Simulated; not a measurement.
# The (110) face of bcc Ta (7-atom slab): surface electronic structure, part 2 of 3

Aim: the bands that angle-resolved photoemission would see on the (110) face of bcc Ta (7-atom slab), and the vacuum level. Spin–orbit coupling is left out of the bands unless a step names it.

DFT, PBEsol, plane-wave PAW, scalar-relativistic; PAW set soft_1.

So far, work function, upper face (eV): step 2 (relaxation) 4.83.

### Step 3. Bands by layer

This is the main run. States are solved along the surface zone's path and weighed by where they lie along the normal, since photoemission sees the top layers.

input.yaml reads:

```yaml
crystal:
  lattice:
    - [3.303, 0.0, 0.0]
    - [1.6515, 2.3355736983, 0.0]
    - [0.0, 0.0, 28.0134421896]
  atoms:
    - { symbol: Ta, position: [0.0, 0.0, 0.7442176618] }
    - { symbol: Ta, position: [0.5, 0.0, 0.6654306159] }
    - { symbol: Ta, position: [0.0, 0.0, 0.583373321] }
    - { symbol: Ta, position: [0.5, 0.0, 0.5] }
    - { symbol: Ta, position: [0.0, 0.0, 0.416626679] }
    - { symbol: Ta, position: [0.5, 0.0, 0.3345693841] }
    - { symbol: Ta, position: [0.0, 0.0, 0.2557823382] }
kpoints:
  mp_grid: { grid: [16, 16, 1] }
scf:
  occupations: { method: fermi_dirac, width: 0.05 }
  n_extra_bands: 9
hamiltonian:
  xc: pbesol
  pseudopotentials: { kind: paw, paw: { folder: soft_1 }, xc_functional: pbe }
output:
  forces: true
  write_potential: true
  volumetric_format: []
  dos:
    projected: true
    de: 0.05
    e_range: [-30, 12]
    method: { smearing: { sigma: 0.15, scheme: gaussian } }
  eigenstates:
    kpoints:
      - [0.5, 0.0, 0.0]
      - [0.45, 0.0, 0.0]
      - [0.4, 0.0, 0.0]
      - [0.35, 0.0, 0.0]
      - [0.3, 0.0, 0.0]
      - [0.25, 0.0, 0.0]
      # [... 30 more points ...]
      - [0.44444444, -0.44444444, 0.0]
      - [0.47222222, -0.47222222, 0.0]
    e_range: [-8.0, 4.0]
    unfold:
      supercell_matrix: [[1, 0, 0], [0, 1, 0], [0, 0, 1]]
      layers:
        axis: 3
        edges: [0.112993, 0.375598, 0.380184, 0.619816, 0.624402, 0.887006]
```

Command:

```
> dft run input.yaml --threads 4 --pin off --max-ram 11264MiB --backend cpu --events-out ev --progress --plain --runs-dir out
```

Numbers of over 12 decimals in the logs are rounded to 6 here.

The log of the run:

```text
[...]
Crystal: 7 atoms, lattice volume = 216.107 Å³
Basis set: ecut = 420 eV, 4219 PW (Γ), exchange–correlation on 48×40×384 points (8 copies of the dense FFT grid, shifted against one another)
Bands: 55, of which v1, the nominal top of the filled ones, is band 46 counted from 1 (45 counted from 0)
Symmetry: 8 space group operations
[...]
k-points: 73 of 256
[...]
SCF iter   1: F=—  HF=-68653.672981 eV  |F-HF|=—  |Δ(HF+E_count)|=         —  Δρ=4.96e-2  dr2=1.28e2  ethr=3.10e-3  ⟨swp⟩=9.5  Hψ=19270  notcnv=0  defer=8
[...]
SCF iter  12: F=-68649.367572 eV  HF=-68649.367572 eV  |F-HF|=2.04e-9  |Δ(HF+E_count)|=   5.46e-8  Δρ=1.21e-6  dr2=6.99e-9  ethr=1.10e-10  ⟨swp⟩=25.9  Hψ=40323  notcnv=0
SCF 1 converged in 12 iterations: F = -68649.367572 eV  dr2 = 6.99e-9
[...]
NSCF: frozen V_eff on 38 k-points
[...]
SCF converged after 12 iterations
Free energy (F): -68649.367572 eV
[...]
Internal energy: -68649.298278 eV  (E = F + TS)
E sigma→0 (E₀):  -68649.332925 eV
Entropy (-TS):   -0.069294 eV (-9.899 meV/atom)
Fermi energy:    8.822258 eV
[...]
--- Forces (eV/Å), atoms counted from 1 ---
  atom   1  Ta     0.00000000     0.00000000    -0.03001921
  atom   2  Ta     0.00000000     0.00000000     0.05482308
  atom   3  Ta     0.00000000     0.00000000    -0.20096318
  atom   4  Ta     0.00000000     0.00000000     0.00000000
  atom   5  Ta     0.00000000     0.00000000     0.20096318
  atom   6  Ta     0.00000000     0.00000000    -0.05482308
  atom   7  Ta     0.00000000     0.00000000     0.03001921
  max |Σ_I F_I| component: 6.94e-18 eV/Å
--- Band table (eV; the first three rows and the last of 73) ---
  k-point 0: bands = [... 42 lower, 9.0281, 9.0793, 9.1922, 9.4889, 9.4979, 9.5090, 9.5404, 9.8910, ... 5 higher]
  k-point 1: bands = [... 42 lower, 8.9006, 9.0668, 9.3112, 9.4474, 9.4532, 9.4697, 9.6211, 9.7455, ... 5 higher]
  k-point 2: bands = [... 42 lower, 8.7573, 8.9871, 9.1377, 9.1525, 9.3512, 9.4288, 9.4976, 9.6599, ... 5 higher]
  k-point 72: bands = [... 42 lower, 8.0177, 8.0252, 8.1412, 8.4058, 8.8731, 9.1284, 9.1633, 9.5591, ... 5 higher]
```

Run time: 49 s. Hardware: 4 threads of Intel Xeon at 2.50GHz (Skylake/Cascade Lake), shared host; peak memory 1 GiB; 3.1 min of CPU time.

Numbers from this step:

- free energy: -68649.3676 eV
- energy at zero smearing: -68649.3329 eV
- smearing term TS: 0.06929 eV
- zero of energy: Fermi level
- share of occupied states in no projected shell: 0.0156 of the occupied states in the window
- DOS at the Fermi level: 8.747 states/eV/cell
- work function, upper face: 4.830 eV
- work function, lower face: 4.830 eV

A(k,E), total over k along the path and E. Zero: Fermi level.

Values in eV⁻¹, 12 rows by 16 columns, each cell a mean:
```
1.9 0.6 2.9 3.3 4.7 3.0 2.4 1.3 1.2 3.2 3.2 2.8 2.1 1.5 1.8 2.2
2.7 1.2 4.7 7.2 6.3 2.3 1.7 2.7 1.3 5.9 6.9 3.1 2.5 3.0 3.2 2.7
3.4 6.9 6.1 5.1 6.2 3.1 2.1 4.0 7.4 5.5 5.6 7.6 4.1 2.9 3.9 3.4
5.0 6.5 4.1 3.0 3.5 3.1 2.9 5.9 5.9 3.5 3.2 4.5 5.1 4.7 5.3 4.5
3.7 2.3 2.1 1.7 1.1 2.3 2.8 3.1 2.2 2.0 1.5 1.9 4.9 5.3 5.2 4.1
1.1 1.5 0.4 0.3 0.8 3.8 2.1 1.3 1.2 0.3 0.3 1.4 3.6 7.1 4.7 1.4
2.8 2.1 1.1 0.3 2.1 4.2 5.2 2.5 2.2 0.6 0.4 2.0 3.4 1.7 2.7 3.5
4.1 1.8 2.2 2.0 1.8 2.0 3.5 3.7 1.5 2.2 2.1 1.6 1.4 0.3 0.4 3.5
0.7 2.0 1.4 1.8 1.4 0.9 0.4 1.2 1.7 1.6 1.7 1.5 0.5 0.1 0.1 0.4
0.1 1.1 1.2 1.2 1.3 0.3 0.1 0.2 1.4 1.1 1.2 1.3 0.1 0.1 0.1 0.1
0.1 0.3 1.4 1.2 1.1 0.1 0.1 0.1 0.7 1.3 1.3 0.8 0.1 0.0 0.0 0.1
0.0 0.1 1.1 1.7 0.4 0.0 0.0 0.0 0.1 1.5 1.6 0.2 0.0 0.0 0.0 0.0
```
Columns: k along the path (Å⁻¹) from 0 to 5.91 (not evenly spaced); rows upwards: E (eV) from -7.7 to 1.71.

A(k,E), top over k along the path and E. Zero: Fermi level.

Values in eV⁻¹, 12 rows by 16 columns, each cell a mean:
```
0.59 0.24 1.02 1.10 1.45 0.90 0.74 0.39 0.49 1.08 1.08 1.09 0.79 0.48 0.56 0.70
0.78 0.32 1.39 1.99 1.81 0.81 0.44 0.75 0.38 1.69 1.95 0.90 0.68 1.26 1.21 0.79
0.96 1.93 1.68 1.56 1.93 0.90 0.59 1.17 2.02 1.56 1.65 2.12 1.23 0.81 1.16 0.95
1.47 1.88 1.20 0.88 1.13 0.92 0.89 1.70 1.73 1.01 0.96 1.39 1.28 1.18 1.41 1.32
0.99 0.69 0.70 0.60 0.31 0.71 0.73 0.84 0.71 0.70 0.51 0.58 1.67 1.62 1.50 1.09
0.31 0.39 0.10 0.08 0.22 1.01 0.55 0.36 0.31 0.09 0.08 0.40 1.02 1.95 1.35 0.41
0.88 0.70 0.29 0.07 0.60 1.25 1.55 0.81 0.67 0.14 0.11 0.59 0.93 0.45 0.73 1.05
1.16 0.55 0.64 0.51 0.54 0.59 0.99 1.05 0.47 0.62 0.57 0.49 0.38 0.07 0.11 0.96
0.18 0.56 0.42 0.58 0.40 0.24 0.12 0.30 0.50 0.49 0.54 0.44 0.14 0.03 0.04 0.11
0.04 0.29 0.37 0.33 0.38 0.06 0.04 0.05 0.41 0.33 0.33 0.38 0.03 0.02 0.02 0.03
0.02 0.08 0.44 0.39 0.30 0.02 0.02 0.02 0.19 0.42 0.41 0.21 0.02 0.01 0.01 0.02
0.01 0.02 0.29 0.49 0.10 0.01 0.01 0.01 0.04 0.42 0.44 0.05 0.01 0.01 0.01 0.01
```
Columns: k along the path (Å⁻¹) from 0 to 5.91 (not evenly spaced); rows upwards: E (eV) from -7.7 to 1.71.

A(k,E), middle over k along the path and E. Zero: Fermi level.

Ten even steps from '_' (0.01 eV⁻¹) to '@' (3.97 eV⁻¹), each cell a mean:
```
::______..::::::====::..::..______..::..::........__..::..::
::..____::----==--++..::::::______------::..____::______..::
::--____--**%%####::....::::::__..==%%%%==....::........::::
::--::--**######%%::::::..::==..==**####@@**====......----::
----##%%##++--****==::::::--==%%%%##====##@@++--::::::====--
::--##%%**==--==--==::..::::==%%##++----==++##==++++++++--::
--++##==------::::::--::::==##**==----------++**==++##====--
@@##++==--::::..::..::::++@@**==--::::::..::--++##**++####@@
::......__________--::::::......__________..::::--==++==::::
____..____________::::..____....____________------####::..__
..::::..__________==++==::..::::__________..::--##%%##--::..
::....::________::--++++==::....::________::..--++....++----
--::....::____..::::::++==::....::..____::....--..____::----
==--....::::..::......--====::....--....::..::..________--==
--==::....::--::....::..::--==......----......____________::
__..::..............________................::______________
____............__..__________::............________________
______....__..__..____________....__........________________
______......__....______________....__......________________
________..__......______________..__......__________________
________....__..__________________..__....__________________
__________::....__________________....::..__________________
```
Columns: k along the path (Å⁻¹) from 0 to 5.91 (not evenly spaced); rows upwards: E (eV) from -7.7 to 1.71.

Peaks of A(k,E) at the labelled points: for each region the eleven nearest the zero at most, each over 6 % of that point's highest, and the highest may be left out; weight and spread sum the levels within three half widths or 0.3 eV, so near peaks share levels. Peaks of the spectral function, the first 40 of 131 rows:

```
point  weight on  E (eV)  A (1/eV)  weight near the peak  rms spread of levels (eV)
(½,0)      total   -3.46     4.972                     3                      0.166
(½,0)      total   -3.14     3.147                     3                      0.166
(½,0)      total   -1.42     12.07                     7                      0.081
(½,0)      total    -0.3     3.824                     3                      0.218
(½,0)      total    0.08     3.151                     3                      0.315
(½,0)      total    0.52     2.899                     2                      0.212
(½,0)      total    1.04     3.045                     2                      0.152
(½,0)      total    1.32     3.127                     3                      0.265
(½,0)      total    1.66     2.793                     2                      0.172
(½,0)        top   -3.44     1.478                 0.861                      0.159
(½,0)        top   -3.14     0.878                 0.861                      0.159
(½,0)        top    -1.4     3.519                 1.973                      0.076
(½,0)        top    -0.4     0.979                  0.48                       0.09
(½,0)        top     0.1     1.072                 0.865                      0.289
(½,0)        top    0.52     0.817                 0.655                       0.21
(½,0)        top    1.06     0.774                 0.619                      0.144
(½,0)        top    1.34     1.122                 0.897                      0.239
(½,0)        top    1.66     0.827                 0.685                      0.169
(½,0)     middle   -4.32     2.656                 1.594                      0.143
(½,0)     middle   -3.46     1.996                 1.265                      0.174
(½,0)     middle   -3.12     1.367                 1.265                      0.174
(½,0)     middle   -1.46     5.059                 2.957                      0.083
(½,0)     middle   -0.28      1.83                 1.203                      0.181
(½,0)     middle    0.52     1.231                 0.653                      0.198
(½,0)     middle    1.04     1.461                 0.738                       0.13
(½,0)     middle    1.68       1.1                 0.604                      0.156
    Γ      total   -4.52     3.844                     3                      0.198
    Γ      total   -1.58     4.415                     3                      0.214
    Γ      total   -1.14     3.159                     2                      0.203
    Γ      total   -0.42     5.776                     4                       0.19
    Γ      total   -0.14     4.446                     5                      0.295
    Γ      total    0.28     7.099                     8                      0.287
    Γ      total    0.68     9.931                     7                      0.243
    Γ      total     1.1     5.282                     6                      0.208
    Γ      total    1.62      3.14                     3                      0.347
    Γ        top    -4.9     0.992                 0.736                      0.165
    Γ        top   -4.58     1.089                 0.866                      0.188
    Γ        top   -1.56     1.571                  0.94                      0.186
    Γ        top   -1.14     0.785                 0.633                       0.19
    Γ        top   -0.42     2.213                 1.394                      0.165
```

The DOS has structure finer than the step of the table below, so its rows give means over 0.5 eV, whole bins alone (the curve runs from -9.62 to 1.48 eV). Peaks (eV: height): total -3.02: 7.81, -1.43: 13.3, -0.33: 12.0; Ta 5d -2.92: 6.58, -1.43: 12.8; Ta 6s -4.33: 1.77, -3.62: 1.60, -0.33: 1.12; Ta 6p* -2.92: 0.154, -0.23: 0.660, 1.27: 0.596.

* holds the states left over by the projection beside any projected weight of its own. The DOS by E, zero at the Fermi level; means over each step; values in states/eV/cell:

```
E (eV)   total    Ta 5d   Ta 6s   Ta 6p*
  -8.5       0        0       0        0
  -8.0  0.0298   3.2e-5  0.0295   2.5e-4
  -7.5   0.244  0.00113   0.240  0.00338
  -7.0   0.428  0.00612   0.413  0.00907
  -6.5   0.589   0.0212   0.552   0.0160
  -6.0   0.777   0.0520   0.701   0.0242
  -5.5    1.02    0.127   0.858   0.0333
  -5.0    1.43    0.306    1.08   0.0458
  -4.5    2.82     1.28    1.48   0.0658
  -4.0    4.34     2.71    1.54   0.0810
  -3.5    5.57     4.14    1.33    0.103
  -3.0    7.15     5.95    1.06    0.141
  -2.5    4.48     3.95   0.434   0.0961
  -2.0    3.66     3.41   0.163   0.0932
  -1.5    11.2     10.8   0.170    0.246
  -1.0    10.0     9.31   0.403    0.294
  -0.5    11.0     9.55   0.954    0.516
   0.0    9.32     7.89   0.851    0.578
   0.5    5.73     4.70   0.466    0.563
   1.0    3.70     2.99   0.268    0.444
```

This run's widths, added to any smearing of the DOS itself: Gaussian 0.35 eV, Lorentzian 0.1 eV plus 0.05 an eV of depth. Table of intensity by binding energy, zero at the Fermi level; values in % of the maximum within 13 eV:

```
binding energy (eV)  21.2 eV  40.8 eV  400 eV  1486.7 eV  5950 eV
               -1.0     1.62     1.56    1.66       1.60     1.63
               -0.5     3.83     3.72    3.91       3.76     3.83
                0.0     46.9     45.9    48.0       46.2     47.2
                0.5     98.2     99.7    99.7       93.5     93.7
                1.0     93.6     90.5    93.9       91.1     90.8
                1.5     93.8     84.8    93.7       93.8     93.7
                2.0     43.4     41.7    43.7       41.8     41.4
                2.5     39.5     35.5    40.8       40.7     42.1
                3.0     50.6     44.4    53.3       52.8     55.7
                3.5     37.8     32.8    41.4       40.5     44.3
                4.0     24.1     19.9    28.1       27.6     32.4
                4.5     12.3     10.1    16.0       15.4     19.9
                5.0     4.94     4.31    7.87       6.93     10.3
                5.5     2.49     2.24    4.83       4.02     6.73
                6.0     1.39     1.26    3.25       2.62     4.81
                6.5    0.862    0.792    2.29       1.81     3.53
                7.0    0.561    0.513    1.56       1.24     2.51
                7.5    0.397    0.360   0.966      0.802     1.57
                8.0    0.301    0.271   0.522      0.460    0.761
                8.5    0.243    0.218   0.340      0.311    0.435
                9.0    0.203    0.182   0.263      0.244    0.319
                9.5    0.172    0.155   0.216      0.202    0.254
```

Maxima picked by a test of local sharpness, so broad peaks and shoulders can be missing; peaks within 0.45 eV of a curve's cut are left out. Valence peaks, by row:

```
photon energy (eV)  binding energy (eV)  height (% of the maximum within 13 eV)  main shell  its share (%)
              21.2                    3                                   50.82       Ta 5d          99.78
              21.2                 1.35                                     100       Ta 5d          99.87
              21.2                  0.5                                   98.43       Ta 5d          99.72
              40.8                    3                                   44.59       Ta 5d           99.7
              40.8                  1.3                                   91.36       Ta 5d          99.89
              40.8                  0.5                                     100       Ta 5d          99.76
               400                    3                                   53.47       Ta 5d          93.92
               400                 1.35                                   99.89       Ta 5d          98.87
               400                  0.5                                     100       Ta 5d          96.47
              1487                    3                                   53.02       Ta 5d          96.23
              1487                 1.35                                     100       Ta 5d          99.31
              1487                 0.45                                   93.81       Ta 5d          97.66
              5950                    3                                   55.95       Ta 5d           90.5
              5950                 1.35                                     100       Ta 5d          98.27
              5950                 0.45                                   94.27       Ta 5d          94.04
```

The planar mean, electrostatic potential oscillates, so the rows of the table below give means over windows of 2.33 Å about each position, cut where the curve ends. Its maxima inside the range that stand out by 2 % of the span (Å: eV): 8.3: -2.38, 10.5: -1.52, 12.8: -1.20, 15.2: -1.20, 17.5: -1.52, 19.7: -2.38. Its minima: 7.1: -18.4, 9.3: -18.1, 11.7: -18.1, 14.0: -18.1, 16.3: -18.1, 18.7: -18.1, 20.9: -18.4.

From the Fermi level. Planar mean, electrostatic potential against z; means over each step:

```
z (Å)  planar mean, electrostatic potential (eV)
 1.17                                       4.83
 3.50                                       4.79
 5.83                                      -1.56
 8.16                                      -10.7
10.48                                      -9.83
12.82                                      -9.49
15.14                                      -9.49
17.48                                      -9.83
19.80                                      -10.7
22.13                                      -2.07
24.46                                       4.79
26.80                                       4.83
```

(Continued in part 3 of 3.)

[Logs are printed without paths, hosts, clocks, repeated set-up lines and the standing remarks that a program may print on its own settings, such as how far it seeks lower states.]

[Hosts, paths, dates, database ids (printed as entryN), source tags and the programs' standing remarks are cut or masked in the printed files.]

[Maps of the electrostatic potential energy from the program leave out the sawtooth potential of an applied field or a dipole correction, so their vacuum need not be flat; work functions include it.]
